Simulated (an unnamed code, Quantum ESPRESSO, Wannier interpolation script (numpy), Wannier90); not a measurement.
# 1T NiTe2 monolayer: intrinsic spin Hall effect, part 2 of 3

Aim: the intrinsic spin Hall conductivity of 1T NiTe2 monolayer and its change with filling.

Quantum ESPRESSO and Wannier90; PBE, plane waves, spinors with spin–orbit coupling; Wannier interpolation.

So far. Step 4 (SCF on spinors): The run, held to time reversal, converged; its Fermi energy lies at 1.50 eV on this program's zero.

### Step 8. Subspace and localisation

Level of this step: PBE plane-wave DFT on spinors with spin-orbit coupling, PseudoDojo norm-conserving fully relativistic potentials; Wannier functions (Wannier90).

Wannier90 first disentangles the subspace, then fixes the gauge.

w.win

```
num_wann = 28
num_bands = 94
exclude_bands = 1-28
dis_win_max = 18.7
dis_froz_max = 4.34
dis_num_iter = 200
dis_conv_tol = 1e-7
dis_mix_ratio = 0.8
num_iter = 200
conv_tol = 1e-6
conv_window = 4
num_print_cycles = 50
guiding_centres = true
spinors = true
spn_formatted = true
write_u_matrices = true
begin projections
f=0.000000,0.000000,0.500000:s;d
f=0.333333,0.666667,0.584120:s;p
f=0.666667,0.333333,0.415880:s;p
end projections
begin unit_cell_cart
ang
 3.80259008 0.00000000 0.00000000
 -1.90129504 3.29313961 0.00000000
 0.00000000 0.00000000 16.02000000
end unit_cell_cart
begin atoms_frac
Ni 0.00000000 0.00000000 0.50000000
Te 0.33333333 0.66666667 0.58411978
Te 0.66666667 0.33333333 0.41588022
end atoms_frac
mp_grid = 4 4 1
begin kpoints
 0.0000000000 0.0000000000 0.0000000000
 0.0000000000 0.2500000000 0.0000000000
 0.0000000000 0.5000000000 0.0000000000
 ... (the rest of the uniform mesh)
end kpoints
```

Launch:

```console
OMP_NUM_THREADS=1 mpirun -n 4 wannier90.x w > wannier90.out
```

Log:

```text
[excerpt: banners, tables of k-points and intermediate centres left out]
                                    SYSTEM
                                    ------
                              Lattice Vectors (Ang)
                    a_1     3.802590   0.000000   0.000000
                    a_2    -1.901295   3.293140   0.000000
                    a_3     0.000000   0.000000  16.020000
                   Unit Cell Volume:     200.60981  (Ang^3)
                        Reciprocal-Space Vectors (Ang^-1)
                    b_1     1.652344   0.953981  -0.000000
                    b_2     0.000000   1.907962   0.000000
                    b_3     0.000000  -0.000000   0.392209
 *----------------------------------------------------------------------------*
 |   Site       Fractional Coordinate          Cartesian Coordinate (Ang)     |
 +----------------------------------------------------------------------------+
 | ni   1   0.00000   0.00000   0.50000   |    0.00000   0.00000   8.01000    |
 | te   1   0.33333   0.66667   0.58412   |   -0.00000   2.19543   9.35760    |
 | te   2   0.66667   0.33333   0.41588   |    1.90130   1.09771   6.66240    |
 *----------------------------------------------------------------------------*
                                ------------
                                K-POINT GRID
                                ------------
             Grid size =  4 x  4 x  1      Total points =   16
 *---------------------------------- MAIN ------------------------------------*
 |  Number of Wannier Functions               :                28             |
 |  Number of Objective Wannier Functions     :                28             |
[... cut ...]
[... further iterations ...]
    100    -0.555E-03     0.0421466394       37.9259529687       2.40  <-- CONV
    150    -0.905E-04     0.0150749711       37.9123797176       2.69  <-- CONV
    200    -0.510E-04     0.0099896163       37.9080690103       2.97  <-- CONV
 Final State
  WF centre and spread    1  ( -0.000003,  0.000005, -8.009974 )     2.22017928
  WF centre and spread    2  ( -0.000006,  0.000002, -8.009988 )     2.22017896
  WF centre and spread    3  ( -0.000000, -0.000000, -8.009997 )     0.55145635
  WF centre and spread    4  ( -0.000000, -0.000000, -8.009994 )     0.55145630
  WF centre and spread    5  (  0.000002,  0.000001, -8.009999 )     0.56470439
  WF centre and spread    6  (  0.000004,  0.000001, -8.009999 )     0.56470447
  WF centre and spread    7  ( -0.000002, -0.000000, -8.010000 )     0.56485488
  WF centre and spread    8  ( -0.000004, -0.000000, -8.009999 )     0.56485481
  WF centre and spread    9  ( -0.000008,  0.000001,  8.010000 )     0.56745880
  WF centre and spread   10  ( -0.000014,  0.000002,  8.010000 )     0.56745875
  WF centre and spread   11  (  0.000007, -0.000000, -8.010000 )     0.56732284
  WF centre and spread   12  (  0.000013, -0.000001, -8.010000 )     0.56732279
  WF centre and spread   13  ( -0.477970,  2.535404, -6.887129 )     1.73743887
  WF centre and spread   14  ( -0.477610,  2.535901, -6.887138 )     1.73744088
  WF centre and spread   15  ( -0.000066,  2.195168, -6.028745 )     1.74867610
  WF centre and spread   16  ( -0.000076,  2.195169, -6.028744 )     1.74867191
  WF centre and spread   17  (  0.533367,  2.439551, -6.887054 )     1.73730958
  WF centre and spread   18  (  0.533622,  2.438992, -6.887047 )     1.73731446
  WF centre and spread   19  ( -0.055308,  1.611451, -6.887395 )     1.73562473
  WF centre and spread   20  ( -0.055913,  1.611511, -6.887397 )     1.73562876
  WF centre and spread   21  (  2.380211,  0.759034,  6.887107 )     1.73742675
  WF centre and spread   22  (  2.380603,  0.759578,  6.887096 )     1.73742404
  WF centre and spread   23  (  1.901341,  1.097981,  6.028748 )     1.74868465
  WF centre and spread   24  (  1.901329,  1.097983,  6.028749 )     1.74868898
  WF centre and spread   25  (  1.368591,  0.852119,  6.887067 )     1.73729204
  WF centre and spread   26  (  1.368872,  0.851509,  6.887075 )     1.73728721
  WF centre and spread   27  (  1.955014,  1.681852,  6.887402 )     1.73560552
  WF centre and spread   28  (  1.954353,  1.681915,  6.887401 )     1.73560190
  Sum of centres and spreads ( 15.210351, 26.345126,-64.079954 )    37.90806901
         Spreads (Ang^2)       Omega I      =    31.346233341
        ================       Omega D      =     0.023861422
                               Omega OD     =     6.537974247
    Final Spread (Ang^2)       Omega Total  =    37.908069010
 Writing checkpoint file w.chk... done
 *---------------------------------------------------------------------------*
 |                               PLOTTING                                    |
 *---------------------------------------------------------------------------*
 *===========================================================================*
 *===========================================================================*
 All done: wannier90 exiting
```

On 4 MPI ranks of Intel Xeon Platinum 8259CL at 2.50GHz (Skylake/Cascade Lake), shared host.

This step gave:

```yaml
gauge_invariant_spread: 31.35 Å²
diagonal_spread: 0.02386 Å²
off_diagonal_spread: 6.538 Å²
total_spread: 37.91 Å²
```

### Step 9. Check of the interpolation

Before any sum the model is held against the path.

w.win

```
(the same file with)
geninterp = true
```

Launch:

```console
OMP_NUM_THREADS=1 postw90.x w > geninterp.out
```

Log:

```text
[excerpt: banners, tables of k-points and intermediate centres left out]
                                    SYSTEM
                                    ------
                              Lattice Vectors (Ang)
                    a_1     3.802590   0.000000   0.000000
                    a_2    -1.901295   3.293140   0.000000
                    a_3     0.000000   0.000000  16.020000
                   Unit Cell Volume:     200.60981  (Ang^3)
                        Reciprocal-Space Vectors (Ang^-1)
                    b_1     1.652344   0.953981  -0.000000
                    b_2     0.000000   1.907962   0.000000
                    b_3     0.000000  -0.000000   0.392209
 *----------------------------------------------------------------------------*
 |   Site       Fractional Coordinate          Cartesian Coordinate (Ang)     |
 +----------------------------------------------------------------------------+
 | ni   1   0.00000   0.00000   0.50000   |    0.00000   0.00000   8.01000    |
 | te   1   0.33333   0.66667   0.58412   |   -0.00000   2.19543   9.35760    |
 | te   2   0.66667   0.33333   0.41588   |    1.90130   1.09771   6.66240    |
 *----------------------------------------------------------------------------*
 *-------------------------------- POSTW90 -----------------------------------*
 |  Number of Wannier Functions               :                28             |
 |  Number of electrons per state             :                 1             |
 |  Scissor shift applied to conduction bands :             0.000             |
 |  Number of valence bands                   :       not defined             |
 |  Fermi energy (eV)                         :             0.000             |
 |  Output verbosity (1=low, 5=high)          :                 1             |
[... cut ...]
 *----------------------------------------------------------------------------*
 *----------------------------------------------------------------------------*
 *------------------------Generic Band Interpolation--------------------------*
 |  Compute Properties at given k-points      :                 T             |
 |  Calculate band gradients                  :                 F             |
 |  Write data into a single file             :                 T             |
 *----------------------------------------------------------------------------*
 *---------------------------------- K-MESH ----------------------------------*
 +----------------------------------------------------------------------------+
 |                    Distance to Nearest-Neighbour Shells                    |
 |                    ------------------------------------                    |
 |          Shell             Distance (Ang^-1)          Multiplicity         |
 |          -----             -----------------          ------------         |
 +----------------------------------------------------------------------------+
 | The b-vectors are chosen automatically                                     |
 | The following shells are used:                       1,  2                 |
 +----------------------------------------------------------------------------+
 |                        Shell   # Nearest-Neighbours                        |
 |                        -----   --------------------                        |
 |                          1               2                                 |
 |                          2               6                                 |
 +----------------------------------------------------------------------------+
 | Completeness relation is fully satisfied [Eq. (B1), PRB 56, 12847 (1997)]  |
 +----------------------------------------------------------------------------+
 |                  b_k Vectors (Ang^-1) and Weights (Ang^2)                  |
 |                  ----------------------------------------                  |
 |            No.         b_k(x)      b_k(y)      b_k(z)        w_b           |
 |            ---        --------------------------------     --------        |
 +----------------------------------------------------------------------------+
 |                           b_k Directions (Ang^-1)                          |
 |                           -----------------------                          |
 |            No.           x           y           z                         |
 |            ---        --------------------------------                     |
 +----------------------------------------------------------------------------+
 Reading restart information from file w.chk :
 written on   at 22:56:34 ... done
 *---------------------------------------------------------------------------*
 |                      Generic Band Interpolation routines                  |
 *---------------------------------------------------------------------------*
 |                                All done.                                  |
 *---------------------------------------------------------------------------*
 *===========================================================================*
 *===========================================================================*
 All done: postw90 exiting
```

On 1 MPI rank.

Wannier model against the run's bands. Electronic bands along the path, in eV, zero at the Fermi level; # counts the bands kept:

```
  point    #15    #16    #17    #18   #19   #20   #21   #22
      Γ   0.03   0.03   0.57   0.57  1.14  1.14  1.63  1.63
halfway  -1.13  -1.13  -0.68  -0.68  0.09  0.09  1.30  1.30
      M  -2.10  -2.10  -1.91  -1.91  0.56  0.56  1.21  1.21
halfway  -1.89  -1.89  -1.74  -1.74  0.33  0.33  0.64  0.64
      K  -1.86  -1.85  -1.80  -1.79  0.18  0.18  0.29  0.29
halfway  -1.60  -1.59  -0.65  -0.65  0.35  0.35  0.75  0.75
      Γ   0.03   0.03   0.57   0.57  1.14  1.14  1.63  1.63
```

The same for DFT:

```csv
point,#15,#16,#17,#18,#19,#20,#21,#22
Γ,0.03,0.03,0.57,0.57,1.14,1.14,1.63,1.63
M,-2.10,-2.10,-1.91,-1.91,0.56,0.56,1.21,1.21
K,-1.83,-1.83,-1.76,-1.76,0.13,0.13,0.25,0.25
Γ,0.03,0.03,0.57,0.57,1.14,1.14,1.63,1.63
```

Read from the output:

| Item | Value |
| --- | --- |
| miss along the path near the Fermi energy, r.m.s. | 0.0497 eV |
| miss along the path near the Fermi energy, largest | 0.1629 eV |

### Step 10. Berry-phase sums

Now the model is summed over the zone. Several meshes show the convergence; the finer ones use the symmetry of the state to skip equivalent points.

A script takes Wannier90's subspace and gauge as they are, with no iterations of its own, and reads the exact spin matrices. Pairs of states closer than 0.02 eV are damped in the spin and orbital sums (the key broadening serves the optics alone). Meshes are rounded to multiples of the Wannier mesh, and the results are averaged over the point group, which imposes its zeros and equalities. The cell holds 16.0 Å along the normal, vacuum included. Logs give S/cm of that cell; tables and results give the sheet's conductance, and components with a current or field along the normal have no meaning.

berry.in

```
seed = w
model = wannier90
reduce_mesh = true
fermi_energy = 1.49567
temperature = 100
threads = 4
electrons = 22
meshes = 48 48 1  104 104 1  160 160 1
outer_window = -12.11 18.7
frozen_window = -12.11 4.34
broadening = 0.2
```

Launch:

```console
python berry.py berry.in
```

Log:

```text
Wannier interpolation of Berry-phase quantities

 bands 94, functions 28, k-points 16 (4 4 1), neighbours 8
 states in the outer window: 80 to 92; frozen: 26 to 26
 subspace: Omega_I = 31.3462 A^2 [...]; least singular value of the projections 4.34e-01; [...]; share on the trial orbitals 0.9430
 total spread 37.9081 A^2
   n      centre (A)                     spread (A^2)
   1    0.0000    0.0000    8.0100     2.2202
   2    0.0000    0.0000    8.0100     2.2202
   3    0.0000    0.0000    8.0100     0.5515
   4    0.0000    0.0000    8.0100     0.5515
   5    0.0000    0.0000    8.0100     0.5647
   6    0.0000    0.0000    8.0100     0.5647
[...]
sums are averaged over 24 operations of the point group (12 with time reversal)
 Fermi level of the model for 22 electrons at 100 K: 1.4423 eV (-53 meV from the typed one)
 model ready after 1 s

 anomalous Hall conductivity at the Fermi level (S/cm)
   mesh            T = 0: yz          zx          xy    |  T: yz          zx          xy       seconds   points summed
   48   48    1          0.0         0.0         0.0  |         0.0         0.0         0.0       1.2      2304
  104  104    1          0.0         0.0         0.0  |         0.0         0.0         0.0       0.7      1120
  160  160    1          0.0         0.0         0.0  |         0.0         0.0         0.0       1.3      2464
 mesh 48 48 1: spin Hall z:xy x:yz y:zx      56.5       8.2       9.8; orbital    -568.5    -105.1    -250.8; Nernst   0.000   0.000   0.000
 mesh 104 104 1: spin Hall z:xy x:yz y:zx      60.8       8.4      10.0; orbital    -545.0    -104.6    -243.7; Nernst   0.000   0.000   0.000
 mesh 160 160 1: spin Hall z:xy x:yz y:zx      63.2       8.4      10.0; orbital    -542.8    -104.5    -242.3; Nernst   0.000   0.000   0.000
 largest part removed by the averaging on the shifted mesh 48 48 1 (noise of model and mesh): ahc 0, shc 3, ohc 70

 at the Fermi level, T = 100 K: states below 21.999, density of states 1.736 /eV a cell
[...]
plasma energies xx yy zz (eV):    1.966    1.966    0.000
[...]
spin Hall conductivity ((hbar/e) S/cm); rows current, columns field
   x       -23.4        0.0        0.0
             0.0       23.4        8.4
             0.0      -10.0        0.0
   y         0.0       23.4       -8.4
            23.4        0.0        0.0
            10.0        0.0        0.0
   z         0.0       63.2        0.0
           -63.2        0.0        0.0
             0.0        0.0        0.0
 orbital (atom-centred) Hall conductivity ((hbar/e) S/cm); rows current, columns field
   x       -16.4        0.0        0.0
             0.0       16.4     -104.5
             0.0      242.3        0.0
   y         0.0       16.4      104.5
            16.4        0.0        0.0
          -242.3        0.0        0.0
   z         0.0     -542.8        0.0
           542.8        0.0        0.0
             0.0        0.0        0.0
[...]
done after 4 s
```

Elapsed: 4.8 s, on 4 threads; peak memory 0.14 GiB.

Counting electrons on the dense mesh moves the Fermi energy by -53 meV from the typed one; the mesh and smearing of the self-consistent run and the miss of the model all enter. All sums of the script use the moved value.

The model follows the run's bands within 1.5 eV of the Fermi energy to 50 meV r.m.s. and 163 meV at worst, inside the 50 and 400 meV that were set as limits.

On the meshes from coarse to fine the spin Hall component z:xy at 100 K reads 0.234, 0.251 and 0.261 (hbar/e) e²/h. The last step changes it by about 4 %.

T = 100 K, mesh [160, 160, 1]. Table of spin Hall conductivity, z:xy by shift of the Fermi energy, zero at the neutral filling:

```
shift of the Fermi energy (eV)  spin Hall conductivity, z:xy ((hbar/e) e²/h)
                         -1.50                                         -0.27
                         -1.35                                        -0.048
                         -1.20                                         0.215
                         -1.05                                         0.486
                         -0.95                                         0.691
                         -0.80                                         0.897
                         -0.65                                          1.06
                         -0.50                                          1.32
                         -0.35                                          1.32
                         -0.20                                         0.532
                         -0.05                                         0.311
                          0.00                                         0.261
                          0.05                                         0.186
                          0.20                                         0.501
                          0.35                                         0.777
                          0.50                                         0.289
                          0.65                                          1.29
                          0.80                                          1.80
                          0.95                                          1.03
                          1.05                                          1.06
                          1.20                                             1
                          1.35                                         0.646
                          1.50                                         0.175
```

(Continued in part 3 of 3.)

[Logs and program files are shortened in this print: banners, set-up blocks, solver, clock and traceback lines can be left out without a mark of their own.]

[Logs are printed without paths, hosts, clocks, repeated set-up lines and the standing remarks that a program may print on its own settings, such as how far it seeks lower states.]

[Hosts, paths, dates, database ids (printed as entryN), source tags and the programs' standing remarks are cut or masked in the printed files.]

[Where a cell is said to come from a database of computed structures, the database is the Materials Project.]

[Lattice constants of own cells that a recipe calls measured were typed without a cited source.]

[This study's Quantum ESPRESSO runs used version 7.5.]
